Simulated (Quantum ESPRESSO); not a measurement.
# Zn4SeS3 (ordered alloy, x = 0.25, cubic ordering, run in its primitive cell, cell built by hand): band edges, effective masses and transport, part 2 of 6

Aim: where do the bands of Zn4SeS3 (ordered alloy, x = 0.25, cubic ordering, run in its primitive cell, cell built by hand) have their extrema, how heavy are electrons and holes, and what Seebeck coefficient follows?

Quantum ESPRESSO 7.5; DFT PBEsol, scalar-relativistic, plane waves, GBRV ultrasoft pseudopotentials.

So far, gap on the ground-state mesh (eV): step 2 (a first look on a coarse mesh) 1.75.

The structure was built from a prototype and need not be the compound's stable phase.

## Step 3: Relaxation

Band edges move by tens of meV for each per cent of volume, so cell and ions are relaxed before anything is read from the bands.

File relax.in:

```
 &control
    calculation='vc-relax',
    prefix='x',
    outdir='./tmp',
    pseudo_dir='./pseudo',
    tprnfor=.true.,
    tstress=.true.,
    forc_conv_thr=2.0d-05,
    etot_conv_thr=1.0d-07,
    nstep=40,
 /
 &system
    ibrav=0,
    nat=8,
    ntyp=3,
    ecutwfc=45.0,
    ecutrho=270.0,
    occupations='fixed',
    nbnd=54,
 /
 &electrons
    conv_thr=1.0d-11,
    mixing_beta=0.7,
    electron_maxstep=100,
 /
 &ions
 /
 &cell
    press_conv_thr=0.1,
 /
ATOMIC_SPECIES
 Se     78.9710  Se.upf
 S      32.0600  S.upf
 Zn     65.3800  Zn.upf
CELL_PARAMETERS angstrom
     5.474500000    0.000000000    0.000000000
     0.000000000    5.474500000    0.000000000
     0.000000000    0.000000000    5.474500000
ATOMIC_POSITIONS crystal
 Se     0.000000000   0.000000000   0.000000000
 S      0.000000000   0.500000000   0.500000000
 S      0.500000000   0.000000000   0.500000000
 S      0.500000000   0.500000000   0.000000000
 Zn     0.250000000   0.250000000   0.250000000
 Zn     0.250000000   0.750000000   0.750000000
 Zn     0.750000000   0.250000000   0.750000000
 Zn     0.750000000   0.750000000   0.250000000
K_POINTS automatic
 4 4 4 0 0 0
```

On the command line:

```console
$ OMP_NUM_THREADS=1 mpirun -n 4 pw.x -nk 4 -in relax.in > relax.out
```

The log of the run:

```text
[banner, memory and clock lines left out]
Program PWSCF v.7.5

     Message from routine setup:
     using ibrav=0 with symmetry is DISCOURAGED, use correct ibrav instead

     G-vector sticks info

     bravais-lattice index     =            0
     lattice parameter (alat)  =      10.3453  a.u.
     unit-cell volume          =    1107.2100 (a.u.)^3
     number of atoms/cell      =            8
     number of atomic types    =            3
     number of electrons       =       104.00
     number of Kohn-Sham states=           54
     kinetic-energy cutoff     =      45.0000  Ry
     charge density cutoff     =     270.0000  Ry
     scf convergence threshold =      1.0E-11
     mixing beta               =       0.7000
     number of iterations used =            8  plain     mixing
     energy convergence thresh.=      1.0E-07
     force convergence thresh. =      2.0E-05
     press convergence thresh. =      1.0E-01
     Exchange-correlation= SLA  PW   PSX  PSC
                           (   1   4  10   8   0   0   0)
     nstep                     =           40

     celldm(1)=  10.345306  celldm(2)=   0.000000  celldm(3)=   0.000000
     celldm(4)=   0.000000  celldm(5)=   0.000000  celldm(6)=   0.000000

     crystal axes: (cart. coord. in units of alat)
               a(1) = (   1.000000   0.000000   0.000000 )
               a(2) = (   0.000000   1.000000   0.000000 )
               a(3) = (   0.000000   0.000000   1.000000 )

     reciprocal axes: (cart. coord. in units 2 pi/alat)
               b(1) = (  1.000000  0.000000  0.000000 )
               b(2) = (  0.000000  1.000000  0.000000 )
               b(3) = (  0.000000  0.000000  1.000000 )

     PseudoPot. # 1 for Se read from file:
     ./pseudo/Se.upf
     Pseudo is Ultrasoft + core correction, Zval =  6.0
     Using radial grid of  877 points,  6 beta functions with:
                l(1) =   0
                l(2) =   0
                l(3) =   1
                l(4) =   1
                l(5) =   2
                l(6) =   2
     Q(r) pseudized with  8 coefficients,  rinner =    1.300   1.300   1.300
                                                       1.300   1.300

     PseudoPot. # 2 for S  read from file:
     ./pseudo/S.upf
     Pseudo is Ultrasoft + core correction, Zval =  6.0
     Using radial grid of  907 points,  6 beta functions with:
                l(1) =   0
                l(2) =   0
                l(3) =   1
                l(4) =   1
                l(5) =   2
                l(6) =   2
     Q(r) pseudized with  8 coefficients,  rinner =    1.300   1.300   1.300
                                                       1.300   1.300

     PseudoPot. # 3 for Zn read from file:
     ./pseudo/Zn.upf
     Pseudo is Ultrasoft, Zval = 20.0
     Using radial grid of  943 points,  6 beta functions with:
                l(1) =   0
                l(2) =   0
                l(3) =   1
                l(4) =   1
[...]
Q(r) pseudized with  8 coefficients,  rinner =    1.100   1.100   1.100
                                                       1.100   1.100

     atomic species   valence    mass     pseudopotential
     Se                6.00    78.97100     Se( 1.00)
     S                 6.00    32.06000     S ( 1.00)
     Zn               20.00    65.38000     Zn( 1.00)

     24 Sym. Ops. (no inversion) found

   Cartesian axes

     site n.     atom                  positions (alat units)
         1        Se     tau(   1) = (   0.0000000   0.0000000   0.0000000  )
         2        S      tau(   2) = (   0.0000000   0.5000000   0.5000000  )
         3        S      tau(   3) = (   0.5000000   0.0000000   0.5000000  )
         4        S      tau(   4) = (   0.5000000   0.5000000   0.0000000  )
         5        Zn     tau(   5) = (   0.2500000   0.2500000   0.2500000  )
         6        Zn     tau(   6) = (   0.2500000   0.7500000   0.7500000  )
         7        Zn     tau(   7) = (   0.7500000   0.2500000   0.7500000  )
         8        Zn     tau(   8) = (   0.7500000   0.7500000   0.2500000  )

     number of k points=    10
                       cart. coord. in units 2pi/alat
        k(    1) = (   0.0000000   0.0000000   0.0000000), wk =   0.0312500
        k(    2) = (   0.0000000   0.0000000   0.2500000), wk =   0.1875000
        k(    3) = (   0.0000000   0.0000000  -0.5000000), wk =   0.0937500
        k(    4) = (   0.0000000   0.2500000   0.2500000), wk =   0.3750000
        k(    5) = (   0.0000000   0.2500000  -0.5000000), wk =   0.3750000
        k(    6) = (   0.0000000  -0.5000000  -0.5000000), wk =   0.0937500
        k(    7) = (   0.2500000   0.2500000   0.2500000), wk =   0.2500000
        k(    8) = (   0.2500000   0.2500000  -0.5000000), wk =   0.3750000
        k(    9) = (   0.2500000  -0.5000000  -0.5000000), wk =   0.1875000
        k(   10) = (  -0.5000000  -0.5000000  -0.5000000), wk =   0.0312500

     Dense  grid:    82951 G-vectors     FFT dimensions: (  60,  60,  60)

     Smooth grid:    45025 G-vectors     FFT dimensions: (  45,  45,  45)

     Initial potential from superposition of free atoms

     starting charge     103.9993, renormalised to     104.0000
     Starting wfcs are   68 randomized atomic wfcs

     per-process dynamical memory:    83.1 Mb

     Self-consistent Calculation

     iteration #  1     ecut=    45.00 Ry     beta= 0.70
     Davidson diagonalization with overlap
     ethr =  1.00E-02,  avg # of iterations =  2.4

     Threshold (ethr) on eigenvalues was too large:
     Diagonalizing with lowered threshold

     Davidson diagonalization with overlap
     ethr =  3.55E-04,  avg # of iterations =  2.2

     total energy              =   -1960.58471348 Ry
     estimated scf accuracy    <       0.37124233 Ry

     iteration #  2     ecut=    45.00 Ry     beta= 0.70
     Davidson diagonalization with overlap
     ethr =  3.57E-04,  avg # of iterations =  2.8

     total energy              =   -1960.67621428 Ry
     estimated scf accuracy    <       0.32671792 Ry

     iteration #  3     ecut=    45.00 Ry     beta= 0.70
     Davidson diagonalization with overlap
     ethr =  3.14E-04,  avg # of iterations =  2.0

     total energy              =   -1960.74316660 Ry
     estimated scf accuracy    <       0.00839524 Ry

     iteration #  4     ecut=    45.00 Ry     beta= 0.70
     Davidson diagonalization with overlap
     ethr =  8.07E-06,  avg # of iterations =  5.8

     total energy              =   -1960.74584402 Ry
     estimated scf accuracy    <       0.00099145 Ry

     iteration #  5     ecut=    45.00 Ry     beta= 0.70
     Davidson diagonalization with overlap
[...]
2        S      tau(   2) = (   0.0000000   0.4949921   0.4949921  )
         3        S      tau(   3) = (   0.4949921   0.0000000   0.4949921  )
         4        S      tau(   4) = (   0.4949921   0.4949921   0.0000000  )
         5        Zn     tau(   5) = (   0.2540179   0.2540179   0.2540179  )
         6        Zn     tau(   6) = (   0.2540179   0.7359662   0.7359662  )
         7        Zn     tau(   7) = (   0.7359662   0.2540179   0.7359662  )
         8        Zn     tau(   8) = (   0.7359662   0.7359662   0.2540179  )

     number of k points=    10
                       cart. coord. in units 2pi/alat
        k(    1) = (   0.0000000   0.0000000   0.0000000), wk =   0.0312500
        k(    2) = (   0.0000000   0.0000000   0.2525293), wk =   0.1875000
        k(    3) = (   0.0000000   0.0000000  -0.5050586), wk =   0.0937500
        k(    4) = (   0.0000000   0.2525293   0.2525293), wk =   0.3750000
        k(    5) = (   0.0000000   0.2525293  -0.5050586), wk =   0.3750000
        k(    6) = (   0.0000000  -0.5050586  -0.5050586), wk =   0.0937500
        k(    7) = (   0.2525293   0.2525293   0.2525293), wk =   0.2500000
        k(    8) = (   0.2525293   0.2525293  -0.5050586), wk =   0.3750000
        k(    9) = (   0.2525293  -0.5050586  -0.5050586), wk =   0.1875000
        k(   10) = (  -0.5050586  -0.5050586  -0.5050586), wk =   0.0312500

     Dense  grid:    80581 G-vectors     FFT dimensions: (  54,  54,  54)

     Smooth grid:    43819 G-vectors     FFT dimensions: (  45,  45,  45)

     Initial potential from superposition of free atoms

     starting charge     103.9993, renormalised to     104.0000
     Starting wfcs are   68 randomized atomic wfcs

     per-process dynamical memory:    86.9 Mb

     Self-consistent Calculation

[...]
c_bands:  1 eigenvalues not converged
     c_bands:  1 eigenvalues not converged
[...]
total energy              =   -1960.75354018 Ry
[...]
iteration #  7     ecut=    45.00 Ry     beta= 0.70
     Davidson diagonalization with overlap
     ethr =  5.36E-09,  avg # of iterations =  4.6

     total energy              =   -1960.75354232 Ry
     estimated scf accuracy    <       0.00000091 Ry

     iteration #  8     ecut=    45.00 Ry     beta= 0.70
     Davidson diagonalization with overlap
     ethr =  8.72E-10,  avg # of iterations =  4.1

     total energy              =   -1960.75354267 Ry
     estimated scf accuracy    <       0.00000021 Ry

     iteration #  9     ecut=    45.00 Ry     beta= 0.70
     Davidson diagonalization with overlap
     ethr =  2.01E-10,  avg # of iterations =  3.5

     total energy              =   -1960.75354273 Ry
     estimated scf accuracy    <          1.8E-09 Ry

     iteration # 10     ecut=    45.00 Ry     beta= 0.70
     Davidson diagonalization with overlap
     ethr =  1.74E-12,  avg # of iterations =  8.3

     total energy              =   -1960.75354273 Ry
     estimated scf accuracy    <          2.0E-09 Ry

     iteration # 11     ecut=    45.00 Ry     beta= 0.70
     Davidson diagonalization with overlap
     ethr =  1.74E-12,  avg # of iterations =  2.1

     total energy              =   -1960.75354273 Ry
     estimated scf accuracy    <          5.9E-11 Ry

     iteration # 12     ecut=    45.00 Ry     beta= 0.70
     Davidson diagonalization with overlap
     ethr =  1.00E-13,  avg # of iterations =  2.6

     total energy              =   -1960.75354273 Ry
     estimated scf accuracy    <          4.7E-12 Ry

     iteration # 13     ecut=    45.00 Ry     beta= 0.70
     Davidson diagonalization with overlap
     ethr =  1.00E-13,  avg # of iterations =  1.0

     total energy              =   -1960.75354273 Ry
     estimated scf accuracy    <          4.9E-13 Ry

     iteration # 14     ecut=    45.00 Ry     beta= 0.70
     Davidson diagonalization with overlap
     ethr =  1.00E-13,  avg # of iterations =  1.0

     End of self-consistent calculation

          k = 0.0000 0.0000 0.0000 (  5449 PWs)   bands (ev):

[...]
k = 0.0000 0.0000 0.2525 (  5490 PWs)   bands (ev):

[...]
k = 0.0000 0.0000-0.5051 (  5478 PWs)   bands (ev):

  -117.8145-117.8145-117.8145-117.8145 -72.1522 -72.1521 -72.1521 -72.1520
[...]
k = 0.0000 0.2525 0.2525 (  5441 PWs)   bands (ev):

  -117.8145-117.8145-117.8145-117.8145 -72.1522 -72.1520 -72.1520 -72.1520
[...]
k = 0.0000 0.2525-0.5051 (  5460 PWs)   bands (ev):

  -117.8145-117.8145-117.8145-117.8145 -72.1522 -72.1521 -72.1521 -72.1520
[...]
k = 0.0000-0.5051-0.5051 (  5472 PWs)   bands (ev):

  -117.8145-117.8145-117.8145-117.8145 -72.1522 -72.1521 -72.1521 -72.1520
[...]
5.7186   5.8582   6.1554   6.1554  11.4375  11.4375

          k = 0.2525 0.2525 0.2525 (  5479 PWs)   bands (ev):

  -117.8145-117.8145-117.8145-117.8145 -72.1522 -72.1521 -72.1521 -72.1520
[...]
5.2678   5.2678   6.4716   6.4716  10.1325  10.9266

          k = 0.2525 0.2525-0.5051 (  5512 PWs)   bands (ev):

  -117.8145-117.8145-117.8145-117.8145 -72.1523 -72.1521 -72.1521 -72.1521
[...]
5.6281   5.7227   5.8361   6.0271  10.7126  10.8548

          k = 0.2525-0.5051-0.5051 (  5512 PWs)   bands (ev):

  -117.8145-117.8145-117.8145-117.8145 -72.1523 -72.1521 -72.1521 -72.1521
[...]
0.5238   0.5404   0.5538   0.5538   0.7242   0.7775   0.7952   0.7952
     0.8956   0.8956   0.9008   0.9047   0.9427   0.9522   0.9739   0.9739
     1.9122   2.0930   2.0930   2.0985   4.9985   5.1734   5.1734   5.4559
     5.7427   5.8709   6.1947   6.1947  10.6951  10.7136

          k =-0.5051-0.5051-0.5051 (  5520 PWs)   bands (ev):

  -117.8145-117.8145-117.8145-117.8145 -72.1522 -72.1521 -72.1521 -72.1521
   -72.1390 -72.1390 -72.1390 -72.1389 -72.1389 -72.1389 -72.1389 -72.1389
    -5.4982  -5.4982  -5.4982  -5.4633   0.4725   0.4725   0.5015   0.5015
     0.5015   0.5399   0.5399   0.5399   0.9177   0.9177   0.9177   0.9214
     0.9214   0.9221   0.9221   0.9221   1.0559   1.0994   1.0994   1.0994
     1.1964   1.4743   1.4743   1.4743   5.7678   5.7678   5.8832   5.8832
     5.8832   6.3061   6.3061   6.3061   9.9061   9.9061

     highest occupied, lowest unoccupied level (ev):     6.9550    8.7545

!    total energy              =   -1960.75354273 Ry
     estimated scf accuracy    <          1.8E-14 Ry

     The total energy is the sum of the following terms:
     one-electron contribution =   -1822.38504637 Ry
     hartree contribution      =     938.39620777 Ry
     xc contribution           =    -221.65339653 Ry
     ewald contribution        =    -855.11130761 Ry

     convergence has been achieved in  14 iterations

     Forces acting on atoms (cartesian axes, Ry/au):

     atom    1 type  1   force =     0.00000000    0.00000000    0.00000000
     atom    2 type  2   force =     0.00000000    0.00000000    0.00000000
     atom    3 type  2   force =     0.00000000    0.00000000    0.00000000
     atom    4 type  2   force =     0.00000000    0.00000000    0.00000000
     atom    5 type  3   force =     0.00000176    0.00000176    0.00000176
     atom    6 type  3   force =     0.00000176   -0.00000176   -0.00000176
     atom    7 type  3   force =    -0.00000176    0.00000176   -0.00000176
     atom    8 type  3   force =    -0.00000176   -0.00000176    0.00000176

     Total force =     0.000006     Total SCF correction =     0.000000

     Computing stress (Cartesian axis) and pressure

          total   stress  (Ry/bohr**3)                   (kbar)     P=        0.42
   0.00000282   0.00000000   0.00000000            0.42        0.00        0.00
   0.00000000   0.00000282   0.00000000            0.00        0.42        0.00
   0.00000000   0.00000000   0.00000282            0.00        0.00        0.42

     XML data file, charge density, pseudopotentials, collected wavefunctions
```

It took 4.8 min on 4 MPI ranks of Arm Neoverse V1, shared host; peak memory 0.21 GiB.

Relaxation path:

```csv
step,energy less that of the first step (eV),largest force (eV/Å),volume (Å³)
1,0.0000,0.6679,164.07
2,-0.0483,0.5231,162.51
3,-0.0940,0.3036,160.43
4,-0.1116,0.0469,158.49
5,-0.1122,0.0301,158.72
6,-0.1126,0.0135,158.98
7,-0.1127,0.0001,159.19
8,-0.1127,0.0001,159.19
9,-0.1024,0.0001,159.19
```

```csv
"conventional cell, symmetrised",before,after,change
a (Å),5.474,5.420,-1.0 %
b (Å),5.474,5.420,-1.0 %
c (Å),5.474,5.420,-1.0 %
volume (Å³/atom),20.51,19.90,-3.0 %
```

The atoms that moved most (Å, as changes of fractional coordinates times the final cell):

```csv
atom,dx,dy,dz,length
Zn7,-0.036,0.036,-0.036,0.062
Zn8,-0.036,-0.036,0.036,0.062
Zn6,0.036,-0.036,-0.036,0.062
Zn5,0.036,0.036,0.036,0.062
```

This step gave:

| Quantity | Value |
| --- | --- |
| free energy | -26677.4110 eV |
| energy per atom | -3334.6764 eV |
| volume per atom | 19.90 Å³ |
| pressure | 0.042 GPa |
| gap on the ground-state mesh | 1.800 eV |

The relaxation ends with a largest force of 7.8e-5 eV/Å.

(Part 2 of 6 ends here.)

[Launcher and loader lines and one remark on files are left out of these logs.]

[Logs are printed without paths, hosts, clocks, repeated set-up lines and the standing remarks that a program may print on its own settings, such as how far it seeks lower states.]

[Hosts, paths, dates, database ids (printed as entryN), source tags and the programs' standing remarks are cut or masked in the printed files.]
